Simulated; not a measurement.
# GeS (puckered): band edges against the vacuum level

Wanted: ionisation potential and electron affinity of GeS (puckered) from density functionals and G0W0.

Program: an electronic-structure code. Level of theory: density functionals and G0W0, plane waves, PAW, Coulomb interaction cut off across the vacuum. Results are calculated unless marked as measured.

### 1. The starting structure

The cell holds 8 atoms: 4 Ge and 4 S. Cell: a = 4.325 Å, b = 3.682 Å, c = 39.000 Å, α = 90.0°, β = 90.0°, γ = 90.0°. Regions: layer 1, 4 atoms (2 Ge and 2 S); layer 2, 4 atoms (2 Ge and 2 S). Vacuum lies along c.

The structure was relaxed with PBE-D3(BJ). The runs that relaxed it are not among those shown. The default PAW set here is soft_2. Its files were made with PBE. The Coulomb interaction is cut off across the vacuum.

### 2. PBE, 4×6×1 mesh

Levels along a band path, at the cheap level, show where the edges lie and whether the meshes to come will hold them.

This step: DFT, PBE, plane waves, PAW.

The input, input.yaml:

```yaml
crystal:
  lattice:
    - [4.3247791587, 0.0, 0.0]
    - [0.0, 3.6815728735, 0.0]
    - [0.0, 0.0, 39.0]
  atoms:
    - { symbol: Ge, position: [0.1213721527, 0.25, 0.3984705491] }
    - { symbol: Ge, position: [0.6252758821, 0.75, 0.465438222] }
    - { symbol: S, position: [0.4983958021, 0.75, 0.4043389755] }
    - { symbol: S, position: [1.0012918111, 0.25, 0.459036126] }
    - { symbol: Ge, position: [0.8786278473, 0.75, 0.6015294509] }
    - { symbol: Ge, position: [0.3747241179, 0.25, 0.534561778] }
    - { symbol: S, position: [0.5016041979, 0.25, 0.5956610245] }
    - { symbol: S, position: [-0.0012918111, 0.75, 0.540963874] }
  periodic: [true, true, false]
kpoints:
  mp_grid: { grid: [4, 6, 1] }
  band_path:
    path: [[0, 0, 0], [0.5, 0, 0], [0.5, 0.5, 0], [0, 0.5, 0], [0, 0, 0]]
    npoints: 10
hamiltonian:
  xc: pbe
scf:
  occupations: { method: fermi_dirac, width: 0.02 }
  n_extra_bands: 6
output:
  eigenvalues: true
  forces: true
  stress: true
  write_density: true
  write_potential: true
  elf: true
  volumetric_format: npy
```

Run with:

```console
> dft run input.yaml --threads 3 --pin off --max-ram 92160MiB --backend cuda --events-out ev --progress --plain --runs-dir out --devices 1 --max-vram 13GiB
```

Numbers of over 12 decimals in the logs are rounded to 6 here.

Output:

```text
scf.n_extra_bands = 6 over 40 filled bands (N_el = 80.0): the run solves 46 bands
GPUs: using 1 of 1 available (devices: 1).
Engine: dft, x86_64-unknown-linux-gnu
Pseudopotentials: kind: paw
Pseudopotential: Ge, paw, valence charge 14, recommended cutoff 420 eV (normal), Ge.paw
Pseudopotential: S, paw, valence charge 6, recommended cutoff 420 eV (normal), S.paw
Functional definition: PBE
  parameter kappa = 0.804
  parameter beta = 0.066725
  exchange = pbe_x(kappa = kappa, mu = beta*pi^2/3)
  correlation = pbe_c(beta = beta)
device memory: the entry about to start is reckoned to put 6.1 GiB on a device that reports 62.7 GiB free (of which the cap on the GPU budget leaves the run 13.0 GiB)
GPU FFT provider: cuFFT
GPU libraries: cuBLAS 13.8.2, cuFFT 12.4.0, cuSOLVER 12.3.4
Crystal: 8 atoms, lattice volume = 620.958 Å³
Basis set: ecut = 420 eV, 12173 PW (Γ), exchange–correlation on 60×50×540 points (8 copies of the dense FFT grid, shifted against one another)
Bands: 46, of which v1, the nominal top of the filled ones, is band 40 counted from 1 (39 counted from 0)
Symmetry: 4 space group operations
Space group: P21/m (ITA 11), of the structure as read, at distance tolerance 8.5e-5 Å
k-points: 12 of 24
Non-local potential: Ge, projectors of the file, l = 0: 2, l = 1: 2, l = 2: 3, l = 3: 1
Non-local potential: S, projectors of the file, l = 0: 2, l = 1: 2, l = 2: 2
PAW form: soft (Blöchl's): semilocal exchange-correlation on the pseudo side does not see the compensation charge
PAW one-centre angular grid: Ge, 590 points (default); XC on 64 Gauss nodes
PAW one-centre angular grid: S, 110 points (default); XC on 64 Gauss nodes
Initial density: superposition of atomic densities (neutral atoms: chi_scale 0, normalization atom), corrected by the library's trained network
Initial wavefunctions: pseudopotential atomic-orbital guess
GPU buffer pool allocated for 202500 grid points (all kernels)
GPU transforms: local potential and band sums: pruned to the plane-wave sphere, on 30×25×270
Functional: x = pbe(κ = 0.804, μ = 0.219515), c = pbe(β = 0.066725)
SCF iter   1: F=—  HF=-20790.201153 eV  |F-HF|=—  |Δ(HF+E_count)|=         —  Δρ=1.17e-3  dr2=2.99e-2  ethr=1.77e-3  ⟨swp⟩=10.5  Hψ=2641  notcnv=0
preconditioner: auto → Resta (q_TF=auto, 1.939 Å⁻¹)  ε∞=1.6  [insulator: Δε(μ)=1.508 eV  Ē_g=17.790 eV  σ=0.020 eV  W_gap=1.00  n_scr=76 (ndim 8)  ℏωp=13.3 eV  f_vac=0.700  D(μ)=0.00/eV (n_scr^D=0)  ε∞_Penn≈1.6  vacuum switching on, ρ_ref=2.3e-2 e/Å³]
SCF iter   2: F=—  HF=-20790.199005 eV  |F-HF|=—  |Δ(HF+E_count)|=   2.15e-3  Δρ=9.05e-4  dr2=5.15e-2  ethr=3.74e-5  ⟨swp⟩=5.6  Hψ=1656  notcnv=0  defer=22
SCF iter   3: F=—  HF=-20790.193287 eV  |F-HF|=—  |Δ(HF+E_count)|=   5.72e-3  Δρ=3.83e-4  dr2=3.74e-3  ethr=3.74e-5  ⟨swp⟩=3.2  Hψ=761  notcnv=0  defer=22
SCF iter   4: F=—  HF=-20790.193306 eV  |F-HF|=—  |Δ(HF+E_count)|=   1.95e-5  Δρ=1.53e-4  dr2=1.66e-4  ethr=4.68e-6  ⟨swp⟩=2.8  Hψ=742  notcnv=0  defer=22
SCF iter   5: F=—  HF=-20790.193418 eV  |F-HF|=—  |Δ(HF+E_count)|=   1.12e-4  Δρ=5.03e-5  dr2=1.61e-5  ethr=2.07e-7  ⟨swp⟩=3.0  Hψ=871  notcnv=0  defer=22
SCF iter   6: F=—  HF=-20790.193734 eV  |F-HF|=—  |Δ(HF+E_count)|=   3.16e-4  Δρ=1.27e-5  dr2=1.38e-6  ethr=2.01e-8  ⟨swp⟩=3.0  Hψ=1034  notcnv=0  defer=22
SCF iter   7: F=—  HF=-20790.193734 eV  |F-HF|=—  |Δ(HF+E_count)|=   3.19e-7  Δρ=5.07e-6  dr2=1.35e-7  ethr=1.72e-9  ⟨swp⟩=2.7  Hψ=1030  notcnv=0  defer=22
SCF iter   8: F=-20790.193734 eV  HF=-20790.193734 eV  |F-HF|=2.49e-8  |Δ(HF+E_count)|=   2.48e-7  Δρ=2.00e-6  dr2=3.07e-8  ethr=1.25e-10  ⟨swp⟩=20.9  Hψ=5585  notcnv=0
SCF 1 converged in 8 iterations: F = -20790.193734 eV  dr2 = 3.07e-8
  Residual-converged pass: ⟨swp⟩=1.0  Hψ=600  notcnv=0  max |occ|·‖R‖ = 7.0e-9 eV (tolerance 1.0e-8 eV)  dr2=3.07e-8  dr2_onsite=1.83e-8  max |Δocc| = 3.1e-26
[...]
device memory: the entry about to start is reckoned to put 4.5 GiB on a device that reports 64.4 GiB free (of which the cap on the GPU budget leaves the run 13.0 GiB)
NSCF: frozen V_eff on 41 k-points
SCF converged after 8 iterations
Free energy (F): -20790.193734 eV
Harris-Foulkes:  -20790.193734 eV  (|F-HF|=2.49e-8)
Internal energy: -20790.193734 eV  (E = F + TS)
E sigma→0 (E₀):  -20790.193734 eV
Fermi energy:    -4.187806 eV
--- Per-component energies (eV) ---
  E_band       = -1583.876900
  E_kinetic    = 862.072727
  E_local      = -240804.962373  (includes V_loc(G=0)·N_el)
  E_nonlocal   = 1771.273045
  E_hartree    = 119213.158483
  E_xc         = -688.075615
  E_vxc        = -603.557458  (∫ρ·V_xc dr)
  E_paw        = -10460.937408  (= ΣΔE_a)
  E_vpaw       = -1235.055239  (= ΣTr[D̂ρ^β])
  E_aug_tail   = 0.001312  (compensation charges beyond the density's cutoff)
  E_ewald      = 109317.276094
  E_smearing   = -0.000000  (= −TS)
  E_closure    = -0.000000  (closes the sum)
  Σ components = -20790.193734   (vs F -20790.193734, Δ=0.00e0)
--- Forces (eV/Å), atoms counted from 1 ---
  atom   1  Ge     0.00714362     0.00000000    -0.03730315
  atom   2  Ge    -0.01748112     0.00000000     0.00093224
  atom   3  S      0.00804915     0.00000000    -0.02790380
  atom   4  S     -0.01291081     0.00000000     0.01831119
  atom   5  Ge    -0.00714362     0.00000000     0.03730315
  atom   6  Ge     0.01748112     0.00000000    -0.00093224
  atom   7  S     -0.00804915     0.00000000     0.02790380
  atom   8  S      0.01291081     0.00000000    -0.01831119
  max |Σ_I F_I| component: 6.94e-18 eV/Å
--- 2D stress c σ (N/m, compression-positive) ---
        0.837852       0.000000       0.000000
        0.000000       0.850635       0.000000
        0.000000       0.000000       0.000000
  P = ½ c Tr σ = 0.8442 N/m
--- Band table (eV; the first three rows and the last of 12) ---
  k-point 0: bands = [... 36 lower, -6.5088, -6.4181, -5.3112, -4.9465, -3.4238, -2.3459, -2.0965, -2.0328, ... 2 higher]
  k-point 1: bands = [... 36 lower, -6.5090, -6.0290, -5.3286, -5.0989, -3.2182, -2.3664, -1.9046, -1.8978, ... 2 higher]
  k-point 2: bands = [... 36 lower, -6.2779, -5.9126, -5.6206, -5.5663, -3.3867, -3.1258, -2.5887, -2.3633, ... 2 higher]
  k-point 11: bands = [... 36 lower, -6.5333, -6.5333, -6.1445, -6.1445, -1.5902, -1.5902, -1.5481, -1.5481, ... 2 higher]
```

The job ended after 8.1 s (1 × NVIDIA H100 80GB HBM3 (shared by 6 runs) with 3 threads of AMD EPYC 7R13 (Zen 3), shared host; peak memory 1.2 GiB; 8.2 s of CPU time).

In the SCF lines HF is the Harris–Foulkes energy and dr2 the Hartree energy of the density residual, in eV; the loop may stop once dr2 is under the threshold and the program's other checks hold. Hψ counts applications of the Hamiltonian.

This step gave:

```yaml
filled_bands: 40
gap: 1.523 eV
valence_top_at: Γ
conduction_bottom_at: Γ
least_direct_gap: 1.523 eV
cell_height: 39.00 Å
thickness_between_outer_atoms: 7.919 Å
ionisation_potential_top_face: 4.947 eV
electron_affinity_top_face: 3.424 eV
```

The gap is direct, at Γ.

The planar mean of the electrostatic potential energy oscillates, so the rows of the table below give means over windows of 1 Å about each position, cut where the curve ends. Its maxima inside the range that stand out by 2 % of the span (Å: eV): -2.6: -3.17, 0.0: -1.55, 2.6: -3.17. Its minima: -3.9: -14.5, -1.4: -14.5, 1.4: -14.5, 3.9: -14.5.

Table of planar mean of the electrostatic potential energy by height above the sheet's middle; means over each step:

```tsv
height above the sheet's middle (Å)	planar mean of the electrostatic potential energy (eV)
-8	-4.7e-4
-7	-0.00811
-6	-0.147
-5	-2.66
-4	-12.6
-3	-6.43
-2	-9.74
-1	-10.0
0	-2.25
1	-10.0
2	-9.74
3	-6.43
4	-12.6
5	-2.66
6	-0.147
7	-0.00811
8	-4.7e-4
```

### 3. HSE06, 4×6×1 mesh

HSE06 mixes in a quarter of exact exchange at short range. Exchange couples all pairs of k points, which makes a full band path dear, so levels are read on the mesh and at chosen points.

This step: DFT, HSE06, plane waves, PAW.

input.yaml, as its differences from that of step 2:

```diff
@@ -18,8 +18,8 @@
   band_path:
-    path: [[0, 0, 0], [0.5, 0, 0], [0.5, 0.5, 0], [0, 0.5, 0], [0, 0, 0]]
-    npoints: 10
+    path: [[0.0, 0.0, 0.0], [0.5, 0.0, 0.0], [0.5, 0.5, 0.0], [0.0, 0.5, 0.0]]
+    npoints: 1
 hamiltonian:
-  xc: pbe
+  xc: hse06
 scf:
-  occupations: { method: fermi_dirac, width: 0.02 }
+  occupations: { method: fixed }
   n_extra_bands: 6
@@ -27,7 +27 @@
   eigenvalues: true
-  forces: true
-  stress: true
-  write_density: true
-  write_potential: true
-  elf: true
-  volumetric_format: npy
```

Output:

```text
[...]
GPUs: using 1 of 1 available (devices: 1).
[...]
davidson cushion auto → on  (no smearing: the cushion is to keep the highest requested band from converging to the state above it; pin scf.eigensolver.cushion to override)
[...]
GPU FFT provider: cuFFT
GPU libraries: cuBLAS 13.8.2, cuFFT 12.4.0, cuSOLVER 12.3.4
Crystal: 8 atoms, lattice volume = 620.958 Å³
Basis set: ecut = 420 eV, 12173 PW (Γ)
Bands: 46, of which v1, the nominal top of the filled ones, is band 40 counted from 1 (39 counted from 0)
[... 1 set-up line left out ...]
[...]
k-points: 12 of 24
[...]
GPU buffer pool allocated for 202500 grid points (all kernels)
[...]
SCF iter   1: F=—  HF=-20790.187339 eV  |F-HF|=—  |Δ(HF+E_count)|=         —  Δρ=1.31e-3  dr2=3.29e-2  ethr=1.77e-3  ⟨swp⟩=8.5  Hψ=2533  notcnv=0
[...]
NSCF: frozen V_eff on 4 k-points
hybrid SCF converged: 2 outer / 11 inner (+5 warm-up), last move |dexx| = 4.83e-6 eV, tail = 2.88e-7 eV
Stability not checked: this state was not tested for a lower state beside it, because the functional holds exact exchange (a hybrid, or Hartree-Fock), whose exchange loop this test does not read (fock_operator; see scf.lower_state_search)
Free energy (F): -20795.228059 eV
Frozen-core exchange: fock
[...]
Internal energy: -20795.228059 eV  (E = F + TS)
E sigma→0 (E₀):  -20795.228059 eV
Fermi energy:    -5.374004 eV
[...]
--- Band table (eV; the first three rows and the last of 12) ---
  k-point 0: bands = [... 36 lower, -7.1583, -7.0120, -5.8202, -5.3904, -3.2018, -2.0679, -1.8009, -1.7489, ... 2 higher]
  k-point 1: bands = [... 36 lower, -7.1238, -6.5459, -5.8372, -5.5462, -2.9722, -2.0742, -1.5754, -1.5343, ... 2 higher]
  k-point 2: bands = [... 36 lower, -6.8560, -6.4208, -6.1277, -6.0118, -3.1768, -2.8806, -2.2749, -2.0631, ... 2 higher]
  k-point 11: bands = [... 36 lower, -7.1682, -7.1682, -6.7465, -6.7465, -1.2349, -1.2349, -1.1978, -1.1978, ... 2 higher]
  the weakly bound empty levels are not read free of the cell's end (exact_exchange)
```

It took 36 s on 1 × NVIDIA H100 80GB HBM3 (shared by 6 runs) with 3 threads; peak memory 2 GiB.

This step gave:

```
gap                             : 2.172 eV
valence top at                  : X
conduction bottom at            : Γ
least direct gap                : 2.189 eV
cell height                     : 39.00 Å
thickness between outer atoms   : 7.919 Å
ionisation potential (top face) : 5.374 eV
electron affinity (top face)    : 3.202 eV
exact-exchange fraction         : 0.25
```

The gap stands +0.65 eV against PBE, and the valence top moves to (0.500, 0.000, 0.000).

### 4. G0W0@PBE, 538 bands, 6×6×1 mesh

G0W0 replaces the xc potential by the self-energy, built once from these orbitals. Only a window of levels is corrected, while the sums run over the empty bands that the input names.

This step: G0W0 on PBE, plane waves, PAW.

input.yaml, as its differences from that of step 3:

```diff
@@ -16,12 +16,12 @@
 kpoints:
-  mp_grid: { grid: [4, 6, 1] }
-  band_path:
-    path: [[0.0, 0.0, 0.0], [0.5, 0.0, 0.0], [0.5, 0.5, 0.0], [0.0, 0.5, 0.0]]
-    npoints: 1
+  mp_grid: { grid: [6, 6, 1] }
 hamiltonian:
-  xc: hse06
+  xc: pbe
 scf:
   occupations: { method: fixed }
-  n_extra_bands: 6
-output:
-  eigenvalues: true
+gw:
+  n_empty_bands: 498
+  ecut_chi: 50
+  qp_bands: [v2, c2]
+  qp_kpoints: band_edges
+  screening: { model: contour_deformation }
```

Output:

```text
GPUs: using 1 of 1 available (devices: 1).
[...]
GPU FFT provider: cuFFT
GPU libraries: cuBLAS 13.8.2, cuFFT 12.4.0, cuSOLVER 12.3.4
Crystal: 8 atoms, lattice volume = 620.958 Å³
Basis set: ecut = 420 eV, 12173 PW (Γ)
Bands: 48, of which v1, the nominal top of the filled ones, is band 40 counted from 1 (39 counted from 0)
[... 1 set-up line left out ...]
[...]
k-points: 16 of 36
[...]
1    42     -2.3667    -8.4800    -3.4273   -12.5027  0.7549    -1.7625    -1.7713  root
[...]
13    39     -5.4609   -16.5201     1.6379   -14.6665  0.7359    -5.6777    -5.6767  root
    13    40     -5.4051   -16.4124     1.6441   -14.5343  0.7360    -5.6403    -5.6391  root
    13    41     -2.4565    -9.0330    -3.4010   -13.0676  0.7573    -1.8132    -1.8229  root
    13    42     -2.3806    -8.2710    -3.4521   -12.2971  0.7586    -1.7986    -1.8066  root
[key lines of the parts left out:]
SCF converged after 7 iterations
Free energy (F): -20790.187362 eV
Fermi energy:    -4.946307 eV
```

Elapsed: 64 s, on 1 × NVIDIA H100 80GB HBM3 (shared by 6 runs) with 3 threads; peak memory 3.6 GiB; 1.8 min of CPU time.

This step gave:

| Quantity | Value |
| --- | --- |
| bands summed | 538 |
| plane waves in the screening matrix | 497 |
| G0W0 gap on the mesh | 2.111 eV |
| k of the valence top | 0.3333, 0, 0 |
| k of the conduction bottom | 0, 0, 0 |
| starting gap on the mesh | 1.522 eV |
| least direct G0W0 gap on the computed points | 2.117 eV |

The gap on the mesh goes from 1.52 eV to 2.11 eV, a correction of +0.59 eV, though a band edge has moved to another state.

### 5. G0W0@PBE, 1243 bands, 6×6×1 mesh

Another rung: the empty bands reach about as high as the screening cutoff, so the two stay in balance.

input.yaml, as its differences from that of step 4:

```diff
@@ -21,5 +21,6 @@
   occupations: { method: fixed }
+  convergence: { dr2_threshold: 1.0e-10 }
 gw:
-  n_empty_bands: 498
-  ecut_chi: 50
+  n_empty_bands: 1203
+  ecut_chi: 90.0
   qp_bands: [v2, c2]
```

Output:

```text
GPUs: using 1 of 1 available (devices: 1).
[...]
GPU FFT provider: cuFFT
GPU libraries: cuBLAS 13.8.2, cuFFT 12.4.0, cuSOLVER 12.3.4
Crystal: 8 atoms, lattice volume = 620.958 Å³
Basis set: ecut = 420 eV, 12173 PW (Γ)
Bands: 48, of which v1, the nominal top of the filled ones, is band 40 counted from 1 (39 counted from 0)
[... 1 set-up line left out ...]
[...]
k-points: 16 of 36
[...]
1    42     -2.3668    -8.4800    -3.6452   -12.5028  0.7524    -1.9859    -1.9892  root
[...]
13    39     -5.4610   -16.5201     1.3544   -14.6665  0.7316    -5.9660    -5.9602  root
    13    40     -5.4052   -16.4124     1.3628   -14.5343  0.7318    -5.9266    -5.9204  root
    13    41     -2.4566    -9.0330    -3.6254   -13.0676  0.7546    -2.0437    -2.0474  root
    13    42     -2.3807    -8.2711    -3.6562   -12.2972  0.7563    -2.0076    -2.0107  root
[key lines of the parts left out:]
SCF converged after 10 iterations
Free energy (F): -20790.187362 eV
Fermi energy:    -4.946380 eV
```

The job ended after 3.1 min (1 × NVIDIA H100 80GB HBM3 (shared by 6 runs) with 3 threads; peak memory 8.8 GiB; 5.5 min of CPU time).

This step gave:

| Quantity | Value |
| --- | --- |
| bands summed | 1243 |
| plane waves in the screening matrix | 1227 |
| G0W0 gap on the mesh | 2.242 eV |
| k of the valence top | 0.3333, 0, 0 |
| k of the conduction bottom | 0, 0, 0 |
| starting gap on the mesh | 1.522 eV |
| least direct G0W0 gap on the computed points | 2.246 eV |

Against the run with 6×6×1 mesh, 498 empty bands, screening to 50 eV, the gap moves by +0.13 eV.

### 6. Edges on one scale

Energies in eV below the vacuum level of the top face. Times are wall times on 1 × NVIDIA H100 80GB HBM3 (shared by 6 runs) with 3 threads of AMD EPYC 7R13 (Zen 3), shared host, good to a factor of about two.

```tsv
level	mesh	ionisation potential	electron affinity	difference	time
PBE	4×6×1	4.95	3.42	1.52	8.1 s
HSE06	4×6×1	5.37	3.20	2.17	36 s
G0W0@PBE, 538 bands	6×6×1	5.09	2.98	2.11	64 s
G0W0@PBE, 1243 bands	6×6×1	5.40	3.16	2.24	3.1 min
```

### 7. What came out

```json
{
  "PBE": "IP 4.95 eV, EA 3.42 eV",
  "HSE06": "IP 5.37 eV, EA 3.20 eV",
  "G0W0@PBE, 1243 bands (short of the band limit)": "IP 5.40 eV, EA 3.16 eV",
  "estimated G0W0 limit": "IP 5.63 eV, EA 3.29 eV",
  "known limits": "not at the basis limit; coarse mesh for a sheet; no spin-orbit coupling"
}
```

What this shows: From 538 to 1243 bands the ionisation potential grows by +0.31 eV while the gap changes by +0.13 eV. A line in one over the bands estimates limits of 5.63 eV and 3.29 eV. Absolute G0W0 levels, the valence edge above all, usually converge more slowly with bands than the gap, and all values hold for this one mesh. The mesh in the plane is coarse for a sheet; gap and any exciton binding can still move on denser ones. The many-body steps are scalar-relativistic: spin-orbit coupling is not in them.

[Paths, hosts, dates, memory and timing lines, banners, echoed tables and standing remarks are left out of the program output.]

[Logs are printed without paths, hosts, clocks, repeated set-up lines and the standing remarks that a program may print on its own settings, such as how far it seeks lower states.]

[Runs of the session that timed out or met a known fault of the program may be left out.]

[Cells called generated may have been cut or substituted from an entry of the Crystallography Open Database or the Materials Project.]

[Hosts, paths, dates, database ids (printed as entryN), source tags and the programs' standing remarks are cut or masked in the printed files.]
